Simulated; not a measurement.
## NaI (model cell, started as CsCl type): phonon inputs changed

Wanted: the effect of changed and faulty phonon settings on NaI (model cell, started as CsCl type).

Main program and level: unnamed code; DFT PBEsol, scalar-relativistic, plane waves, PAW.

The structure was built from a prototype and need not be the compound's stable phase.

**1. The structure**

It takes space group Pm-3m (No. 221, cubic). Conventional cell: a = 3.987 Å, b = 3.987 Å, c = 3.987 Å, α = 90.00°, β = 90.00°, γ = 90.00°. Na has 8 I at 3.45 Å nearest. Nearest to I lie 8 Na at 3.45 Å. Farther neighbours and most contacts between anions are not listed.

**2. Zone-centre response**

The cell comes from relaxations at this level that are not shown. The zone centre comes first: it holds the modes that light can see, as far as symmetry allows. The response to a homogeneous field gives the Born charges and the dielectric tensor, and its change with displacement the Raman tensors.

The input, input.yaml:

```yaml
crystal:
  lattice:
    - [3.987300671, 0.0, 0.0]
    - [0.0, 3.987300671, 0.0]
    - [0.0, 0.0, 3.987300671]
  atoms:
    - { symbol: Na, position: [0.0, 0.0, 0.0] }
    - { symbol: I, position: [0.5, 0.5, 0.5] }
kpoints:
  mp_grid: { grid: [8, 8, 8] }
hamiltonian:
  xc: pbesol
scf:
  occupations: { method: fixed }
output:
  eigenvalues: true
phonons:
  method: dfpt
  dielectric: true
  rigid_motions: translations
  raman: true
```

Launch:

```
$ dft run input.yaml --threads 4 --pin off --max-ram 7168MiB --backend cpu --events-out ev --progress --plain --runs-dir out
```

Numbers of over 12 decimals in the logs are rounded to 6 here.

What it wrote:

```text
Engine: dft, x86_64-unknown-linux-gnu
Pseudopotentials: kind: paw
Pseudopotential: Na, paw, valence charge 9, recommended cutoff 420 eV (normal), Na.paw
Pseudopotential: I, paw, valence charge 17, recommended cutoff 420 eV (normal), I.paw
Functional definition: PBEsol
  exchange = pbesol_x
  correlation = pbesol_c
Crystal: 2 atoms, lattice volume = 63.392 Å³
Basis set: ecut = 420 eV, 1237 PW (Γ), exchange–correlation on 54×54×54 points (8 copies of the dense FFT grid, shifted against one another)
Bands: 17, of which v1, the nominal top of the filled ones, is band 13 counted from 1 (12 counted from 0)
Symmetry: 48 space group operations
k-points: 75 of 512 (irreducible under 8 space group operations, time reversal used)
Non-local potential: Na, projectors of the file, l = 0: 3, l = 1: 2, l = 2: 1
Non-local potential: I, projectors of the file, l = 0: 2, l = 1: 2, l = 2: 2, l = 3: 2
PAW form: soft (Blöchl's): semilocal exchange-correlation on the pseudo side does not see the compensation charge
PAW frozen core: Na, regenerated for the run's functional, and the local potential with it (the file was generated under x = pbe(κ = 0.804, μ = 0.219515), c = pbe(β = 0.066725))
PAW frozen core: I, regenerated for the run's functional, and the local potential with it (the file was generated under x = pbe(κ = 0.804, μ = 0.219515), c = pbe(β = 0.066725))
PAW one-centre angular grid: Na, 110 points (default); XC on 64 Gauss nodes
PAW one-centre angular grid: I, 590 points (default); XC on 64 Gauss nodes
Initial density: superposition of atomic densities (neutral atoms: chi_scale 0, normalization atom), corrected by the library's trained network
Initial wavefunctions: pseudopotential atomic-orbital guess
Functional: x = pbesol(κ = 0.804, μ = 0.123457), c = pbesol(β = 0.046)
SCF iter   1: F=—  HF=-8910.410347 eV  |F-HF|=—  |Δ(HF+E_count)|=         —  Δρ=1.92e-3  dr2=1.25e-3  ethr=1.77e-3  ⟨swp⟩=5.0  Hψ=5618  notcnv=0  defer=135
preconditioner: auto → Resta (q_TF=auto, 2.352 Å⁻¹)  ε∞=2.6  [insulator: Δε(μ)=2.245 eV  Ē_g=10.408 eV  n_scr=18 (ndim 8)  ℏωp=13.2 eV  f_vac=0.040  ε∞_Penn≈2.6]
SCF iter   2: F=—  HF=-8910.408759 eV  |F-HF|=—  |Δ(HF+E_count)|=   1.59e-3  Δρ=1.19e-3  dr2=1.12e-3  ethr=4.82e-6  ⟨swp⟩=2.2  Hψ=3029  notcnv=0  defer=139
SCF iter   3: F=—  HF=-8910.408532 eV  |F-HF|=—  |Δ(HF+E_count)|=   2.27e-4  Δρ=3.24e-4  dr2=5.36e-5  ethr=4.30e-6  ⟨swp⟩=2.0  Hψ=2334  notcnv=0  defer=139
SCF iter   4: F=—  HF=-8910.408544 eV  |F-HF|=—  |Δ(HF+E_count)|=   1.22e-5  Δρ=1.46e-4  dr2=2.07e-5  ethr=2.06e-7  ⟨swp⟩=2.0  Hψ=2135  notcnv=0  defer=137
SCF iter   5: F=—  HF=-8910.408550 eV  |F-HF|=—  |Δ(HF+E_count)|=   5.39e-6  Δρ=4.83e-5  dr2=3.29e-6  ethr=7.97e-8  ⟨swp⟩=2.0  Hψ=1476  notcnv=0  defer=121
SCF iter   6: F=—  HF=-8910.408548 eV  |F-HF|=—  |Δ(HF+E_count)|=   2.08e-6  Δρ=9.67e-6  dr2=1.16e-7  ethr=1.27e-8  ⟨swp⟩=2.0  Hψ=1575  notcnv=0  defer=107
SCF iter   7: F=—  HF=-8910.408548 eV  |F-HF|=—  |Δ(HF+E_count)|=   1.07e-7  Δρ=1.25e-6  dr2=2.03e-9  ethr=4.47e-10  ⟨swp⟩=3.0  Hψ=2141  notcnv=0  defer=95
SCF iter   8: F=—  HF=-8910.408548 eV  |F-HF|=—  |Δ(HF+E_count)|=  2.96e-10  Δρ=4.95e-7  dr2=2.51e-10  ethr=7.82e-12  ⟨swp⟩=2.0  Hψ=2178  notcnv=0  defer=95
SCF iter   9: F=-8910.408548 eV  HF=-8910.408548 eV  |F-HF|=1.82e-12  |Δ(HF+E_count)|=  5.28e-11  Δρ=5.62e-8  dr2=3.94e-12  ethr=1.00e-12  ⟨swp⟩=8.9  Hψ=7230  notcnv=0
SCF 1 converged in 9 iterations: F = -8910.408548 eV  dr2 = 3.94e-12
  greatest PAW one-centre occupation: 0.999 electrons in one spin orbital (limit 2), on the Na atom at site 0 (counted from 0), in its partial waves of l = 0
DFPT response loops at Γ: preconditioner auto → none (the input reference at scf.mixing.eps_inf says where Resta's filter doesn't serve); β = 0.50; Broyden in place of MSR1
── the response to a field inside a basis, on 10×10×10 k-points: an SCF that follows is theirs, and a resumed run solves both again ──
Bands: 14, of which v1, the nominal top of the filled ones, is band 13 counted from 1 (12 counted from 0)
k-points: 35
Initial density: handed on by an earlier stage of this run
Initial wavefunctions: pseudopotential atomic-orbital guess (no wavefunctions were taken with the density)
Eigensolver: Dense (35 Hₖ)
SCF iter   1: F=—  HF=-8910.402963 eV  |F-HF|=—  |Δ(HF+E_count)|=         —  Δρ=7.87e-5  dr2=7.08e-7  ethr=1.00e-1
preconditioner: auto → Resta (q_TF=auto, 2.352 Å⁻¹)  ε∞=3.6  [insulator: Δε(μ)=2.642 eV  Ē_g=8.252 eV  n_scr=18 (ndim 8)  ℏωp=13.2 eV  f_vac=0.040  ε∞_Penn≈3.6]
SCF iter   2: F=—  HF=-8910.402964 eV  |F-HF|=—  |Δ(HF+E_count)|=   8.19e-7  Δρ=3.95e-5  dr2=2.24e-7  ethr=2.72e-9
SCF iter   3: F=—  HF=-8910.402965 eV  |F-HF|=—  |Δ(HF+E_count)|=   3.87e-7  Δρ=5.42e-6  dr2=9.33e-9  ethr=8.60e-10
SCF iter   4: F=—  HF=-8910.402965 eV  |F-HF|=—  |Δ(HF+E_count)|=   7.73e-9  Δρ=9.73e-7  dr2=8.14e-10  ethr=3.59e-11
SCF iter   5: F=-8910.402965 eV  HF=-8910.402965 eV  |F-HF|=1.46e-11  |Δ(HF+E_count)|=  2.24e-10  Δρ=2.85e-7  dr2=4.19e-11  ethr=3.13e-12
SCF 1 converged in 5 iterations: F = -8910.402965 eV  dr2 = 4.19e-11
DFPT response loops at Γ: mixed as the last ones told, above
DFPT response loops at Γ: mixed as the last ones told, above
WARN: field response: ε∞ stands inside a basis, on 10×10×10 points; the force constants stand on the 8×8×8 k-mesh, whose period is 13.85 times the interband length at k = (0.0000, 0.0000, 0.0000), direct gap 2.974 eV, under 14: take them and everything formed from them as unconverged, and compare with a denser kpoints.mp_grid
SCF converged after 9 iterations
Free energy (F): -8910.408548 eV
Harris-Foulkes:  -8910.408548 eV  (|F-HF|=1.82e-12)
Internal energy: -8910.408548 eV  (E = F + TS)
E sigma→0 (E₀):  -8910.408548 eV
Fermi energy:    4.568359 eV
--- Per-component energies (eV) ---
  E_band       = -595.981592
  E_kinetic    = 310.498274
  E_local      = -3208.821260  (includes V_loc(G=0)·N_el)
  E_nonlocal   = 27.247010
  E_hartree    = 1455.241453
  E_xc         = -165.809029
  E_vxc        = -178.418110  (∫ρ·V_xc dr)
  E_paw        = -4990.517742  (= ΣΔE_a)
  E_vpaw       = -456.970305  (= ΣTr[D̂ρ^β])
  E_aug_tail   = -0.000008  (compensation charges beyond the density's cutoff)
  E_ewald      = -2338.714082
  E_core_change = 0.466836  (= ΣΔE_core)
  E_smearing   = -0.000000  (= −TS)
  E_closure    = -0.000000  (closes the sum)
  Σ components = -8910.408548   (vs F -8910.408548, Δ=0.00e0)
--- Band table (eV; the first three rows and the last of 75) ---
  k-point 0: bands = [... 9 lower, -7.4583, 3.8615, 3.8615, 3.8615, 6.8357, 9.9818, 9.9818, 15.9362]
  k-point 1: bands = [... 9 lower, -7.4091, 3.2236, 3.9090, 3.9090, 7.3046, 10.1137, 10.5110, 14.9016]
  k-point 2: bands = [... 9 lower, -7.2844, 2.1575, 4.0292, 4.0292, 8.0361, 10.5010, 11.5186, 13.6604]
  k-point 74: bands = [... 9 lower, -6.4716, 2.3017, 2.3017, 2.3017, 8.5848, 8.5848, 8.5848, 11.2703]
--- Phonons (Γ-DFPT): 2 representative perturbations + reference, on 75 of 512 k-points (Σ response iterations 6) ---
  k mesh reduced under 8 symmetry operations, with k and −k counted as one. Each operation leaves every solved perturbation unchanged. A smaller set is not considered because the run solves the response to a homogeneous field
  ASR residual: 7.005e-6 → 0.000e0 eV/Å²; symmetrization residual: 4.145e-6 eV/Å²
  ASR residual per site (eV/Å²): 1.85e-6 7.00e-6
  Γ frequencies (cm⁻¹): 0.00 0.00 0.00 53.25 53.25 53.25
  ε∞ (high-frequency dielectric tensor):
        3.844517     0.000000     0.000000
        0.000000     3.844517     0.000000
        0.000000     0.000000     3.844517
  ε⁰ (static dielectric tensor: ions relaxed, cell fixed):
       28.544037     0.000000    -0.000000
        0.000000    28.544037    -0.000000
       -0.000000    -0.000000    28.544037
  ε⁰ − ε∞ (ionic part):
       24.699519     0.000000    -0.000000
        0.000000    24.699519    -0.000000
       -0.000000    -0.000000    24.699519
  softest optical mode at Γ: 53.25 cm⁻¹; the repairs (sum rule, projections) moved no ω² at Γ by more than (0.56 cm⁻¹)²
  Born effective charges Z* (e; rows j = field, columns β = displacement):
    site 0:
         1.32525    0.00000   -0.00000
         0.00000    1.32525    0.00000
        -0.00000    0.00000    1.32525
    site 1:
        -1.32525   -0.00000    0.00000
        -0.00000   -1.32525    0.00000
         0.00000    0.00000   -1.32525
  Z* charge neutrality: 4.321e-3 e pre-enforcement
  solved inside a basis spanned on kpoints, on 10×10×10 k-points transformed towards the longest dipole: ε∞ is read to err by 1.3e-2, Z* by 2.1e-2 e (field_mesh: kpoints solves on kpoints); Z* is corrected for what the basis lacks
  Raman tensors (in the event stream and the table raman_tensors.tsv): an entry may err by 7.4e-4 Å², one of the second-order susceptibility by 1.3e-19 pm/V (basis, points and sum rule); their sum over the sites missed zero by 2.965e-21 Å² ahead of its enforcement
  optical modes at Γ without the LO–TO term, one row a degenerate level:
      ω (cm⁻¹)  modes    IR ((D/Å)²/amu)  static Raman (Å⁴/amu)  depolarisation
         53.25      3             6.2453                 0.0000               —
  optical modes at Γ + LO–TO along q̂ = [1.0000, 0.0000, 0.0000]:
      ω (cm⁻¹)  modes    IR ((D/Å)²/amu)  static Raman (Å⁴/amu)  depolarisation
         53.25      2             4.1635                 0.0000               —
        145.10      1             2.0818                 0.0000               —
  optical modes at Γ + LO–TO along q̂ = [0.0000, 1.0000, 0.0000]:
      ω (cm⁻¹)  modes    IR ((D/Å)²/amu)  static Raman (Å⁴/amu)  depolarisation
         53.25      2             4.1635                 0.0000               —
        145.10      1             2.0818                 0.0000               —
  optical modes at Γ + LO–TO along q̂ = [0.0000, 0.0000, 1.0000]:
      ω (cm⁻¹)  modes    IR ((D/Å)²/amu)  static Raman (Å⁴/amu)  depolarisation
         53.25      2             4.1635                 0.0000               —
        145.10      1             2.0818                 0.0000               —
```

Wall time 33 s (4 threads of Intel Xeon Platinum 8375C at 2.90GHz (Ice Lake), shared host); peak memory 0.86 GiB; 2 min of CPU time.

Reading the cycles: dr2 is the Hartree energy of the density residual (eV), the measure of convergence; HF is the Harris–Foulkes estimate of the energy, which meets the free energy F at convergence.

Numbers from this step:

| Quantity | Value |
| --- | --- |
| gap on the k-mesh | 2.267 eV |
| volume per atom | 31.70 Å³ |
| sum-rule residual before enforcement | 7.00e-6 eV/Å² |
| miss of the charge sum rule | 0.004321 e |
| estimated error of the dielectric tensor | 0.01278 |
| estimated error of the Born charges | 0.02069 e |
| point group | m-3m |
| highest optical mode at the zone centre (no LO-TO term) | 53.25 cm⁻¹ |
| lowest optical zone-centre mode | 53.25 cm⁻¹ |
| mean high-frequency dielectric constant | 3.845 |
| largest Born charge (third of the trace) | 1.325 e |
| mean static dielectric constant | 28.54 |
| top of the zone-centre spectrum with the field | 145.1 cm⁻¹ |

Without the LO-TO term. Patterns of degenerate modes are one choice out of their space. Modes at Γ, with each element's share of the kinetic energy:

```
mode  frequency (cm⁻¹)  symmetry  Na %  I %
   1               0.0  acoustic    15   85
   2               0.0  acoustic    15   85
   3               0.0  acoustic    15   85
   4              53.2       T1u    85   15
   5              53.2       T1u    85   15
   6              53.2       T1u    85   15
```

Displacements in mode 4 (53.2 cm⁻¹), the largest set to 1:
```
Na1  0.00  1.00  0.00
I2   0.00 -0.18  0.00
```

Before it was imposed, the acoustic sum rule was missed by 7.0e-6 eV/Å² and the charge sum rule by 0.0043 e. Small misses are needed for a sound result but don't prove that mesh and cutoff are converged. The lowest optical mode is real, 53.2 cm⁻¹.

The log warns of the k mesh: “the force constants stand on the 8×8×8 k-mesh, whose period is 13.85 times the interband length at k = (0.0000, 0.0000, 0.0000), direct gap 2.974 eV, under 14: take them and everything formed from them as unconverged”.

**3. Phonons on a q mesh**

Stability and thermal properties need the whole zone. Linear response on a 4×4×4 q mesh gives force constants as far as a supercell of that size would, and the tensors from the zone-centre run are typed in so that the long-range dipole term is interpolated apart.

input.yaml, the sections that differ from step 2:

```yaml
phonons:
  method: dfpt
  qmesh: [4, 4, 4]
  temperatures: { t_max: 1000, t_step: 50 }
  qpath:
    path:
      - [[0.0, 0.0, 0.0], [0.0, 0.5, 0.0], [0.5, 0.5, 0.0], [0.0, 0.0, 0.0], [0.5, 0.5, 0.5], [0.0, 0.5, 0.0]]
      - [[0.5, 0.5, 0.5], [0.5, 0.5, 0.0]]
    npoints: 10
  non_analytic_term:
    high_frequency_dielectric_tensor: [[3.8445, 0.0, 0.0], [0.0, 3.8445, 0.0], [0.0, 0.0, 3.8445]]
    born_effective_charges:
      - { species: Na, tensor: [[1.3253, 0.0, 0.0], [0.0, 1.3253, 0.0], [0.0, 0.0, 1.3253]] }
      - { species: I, tensor: [[-1.3253, 0.0, 0.0], [0.0, -1.3253, 0.0], [0.0, 0.0, -1.3253]] }
    source: "zone-centre run at this cell"
# crystal, kpoints, hamiltonian, scf, output: as in step 2
```

What it wrote:

```text
[...]
Crystal: 2 atoms, lattice volume = 63.392 Å³
Basis set: ecut = 420 eV, 1237 PW (Γ), exchange–correlation on 54×54×54 points (8 copies of the dense FFT grid, shifted against one another)
Bands: 17, of which v1, the nominal top of the filled ones, is band 13 counted from 1 (12 counted from 0)
Symmetry: 48 space group operations
k-points: 35 of 512
[...]
SCF iter   1: F=—  HF=-8910.410302 eV  |F-HF|=—  |Δ(HF+E_count)|=         —  Δρ=1.92e-3  dr2=1.27e-3  ethr=1.77e-3  ⟨swp⟩=5.0  Hψ=2629  notcnv=0  defer=61
[...]
SCF iter   9: F=-8910.408548 eV  HF=-8910.408548 eV  |F-HF|=1.82e-12  |Δ(HF+E_count)|=  2.36e-11  Δρ=3.26e-8  dr2=1.20e-12  ethr=1.00e-12  ⟨swp⟩=7.3  Hψ=3600  notcnv=0
SCF 1 converged in 9 iterations: F = -8910.408548 eV  dr2 = 1.20e-12
[...]
NSCF: frozen V_eff on 35 k-points
[...]
DFPT response loops at q = (0, 0, 0) (fractional): preconditioner auto → none (the input reference at scf.mixing.eps_inf says where Resta's filter doesn't serve); β = 0.50; Broyden in place of MSR1
[...]
SCF converged after 9 iterations
Free energy (F): -8910.408548 eV
[...]
Internal energy: -8910.408548 eV  (E = F + TS)
E sigma→0 (E₀):  -8910.408548 eV
Fermi energy:    4.568360 eV
[...]
--- Band table (eV; the first three rows and the last of 35) ---
  k-point 0: bands = [... 9 lower, -7.4583, 3.8615, 3.8615, 3.8615, 6.8357, 9.9818, 9.9818, 15.9362]
  k-point 1: bands = [... 9 lower, -7.4091, 3.2236, 3.9090, 3.9090, 7.3046, 10.1137, 10.5110, 14.9016]
  k-point 2: bands = [... 9 lower, -7.2844, 2.1575, 4.0292, 4.0292, 8.0361, 10.5010, 11.5186, 13.6604]
  k-point 34: bands = [... 9 lower, -6.4716, 2.3017, 2.3017, 2.3017, 8.5848, 8.5848, 8.5848, 11.2703]
--- Phonons (Γ-DFPT): 2 representative perturbations + reference (Σ response iterations 6) ---
  ASR residual: 5.036e-6 → 0.000e0 eV/Å²; symmetrization residual: 4.514e-6 eV/Å²
  ASR residual per site (eV/Å²): 4.77e-6 5.04e-6
  Γ frequencies (cm⁻¹): 0.00 0.00 0.00 53.25 53.25 53.25
--- Phonons (arbitrary-q DFPT): 10 irreducible q on the 4×4×4 mesh ---
  q = [0.0000, 0.0000, 0.0000] (star 1, of the zone-centre solve; hermiticity 4.45e-5, symmetrization 3.70e-10): -0.00 -0.00 0.00 53.25 53.25 53.25
  q = [0.0000, 0.0000, 0.2500] (star 6, 4 solved perturbations in 640 linear systems a pass and spin channel, the states on 200 of 512 k-point pairs; hermiticity 2.16e-6, symmetrization 6.88e-12): -18.69 -18.69 51.85 51.85 64.97 155.79
[...]
q = [0.0000, 0.2500, -0.5000] (star 12, 6 solved perturbations on 200 of 512 k-point pairs; hermiticity 1.59e-6, symmetrization 1.55e-13): -41.40 47.54 55.65 71.44 84.06 120.82
[...]
sum rule: each row above includes the acoustic sum rule's correction from the zone centre's row sums; it moved no ω² by more than (0.24 cm⁻¹)²
  mesh force constants: q→R imaginary residual 2.23e-19; ASR residual 5.036e-6 → 0.000e0 eV/Å²; symmetrization residual 6.661e-16 eV/Å²
  interpolated dispersion: 63 rows × 6 modes
  density of states and harmonic sums: on the 16×16×16 q-mesh, interpolated from the force constants of a 4×4×4 supercell (with the dipole–dipole term of supplied tensors)
  largest difference from the sums on the solved wave vectors: F 5.80e-2 eV, S 6.97e-5 and C_V 1.22e-5 eV/K
  zero-point energy: 0.024086 eV/cell   skipped modes (ω ≤ 0): 111, of them read as no rigid motion or as one in doubt: 108 (6.145e-1 modes/cell left out, lowest -50.51 cm⁻¹)   left out of the sums: 1.03e-1 of the cell's modes: C_V's classical limit lies that fraction below 3 k_B per atom; for a crystal, a wire or a layer, F and S can be off by more, and a phonons.interpolated_qmesh denser along its periods is the remedy for the sampling
```

Run time: 93 s. Hardware: 4 threads; peak memory 1.1 GiB; 5.9 min of CPU time.

Numbers from this step:

```
sum-rule residual before enforcement                    : 5.04e-6 eV/Å²
lowest frequency on the path                            : -50.51 cm⁻¹
highest frequency on the path or at a solved wavevector : 165.8 cm⁻¹
lowest mode on the q mesh (acoustic modes at Γ apart)   : -50.51 cm⁻¹
```

Frequencies (cm⁻¹) solved at each irreducible wavevector; negative means imaginary. Frequencies by wavevector, by row:

```
q in reciprocal lattice units  star  mode 1  mode 2  mode 3  mode 4  mode 5  mode 6
                        0 0 0     1       0       0       0    53.2    53.2    53.2
                     0 0 0.25     6   -18.7   -18.7    51.9    51.9      65   155.8
                     0 0 -0.5     3   -31.8   -31.8    52.6    52.6    87.5   165.8
                  0 0.25 0.25    12   -30.6    49.3    60.1    61.9    72.7   123.5
                  0 0.25 -0.5    12   -41.4    47.5    55.6    71.4    84.1   120.8
                  0 -0.5 -0.5     3   -50.5      42    77.4    77.4    87.7    87.7
               0.25 0.25 0.25     8    55.8    55.8    56.3    74.3    74.3   101.5
               0.25 0.25 -0.5    12    48.2    50.2    69.5    77.7    79.5   104.1
               0.25 -0.5 -0.5     6    40.8    73.9    73.9    76.3    92.4    92.4
               -0.5 -0.5 -0.5     1    68.4    68.4    68.4    98.8    98.8    98.8
```

Symmetry leaves 10 wavevectors to solve. The lowest mode among them, the acoustic zeros apart, lies at q = (0, -0.5, -0.5) and is imaginary, 50.5i cm⁻¹, so the energy falls along it.

(Part 1 of 3 ends here.)

[Logs are printed without paths, hosts, clocks, repeated set-up lines and the standing remarks that a program may print on its own settings, such as how far it seeks lower states.]

[Hosts, paths, dates, database ids (printed as entryN), source tags and the programs' standing remarks are cut or masked in the printed files.]
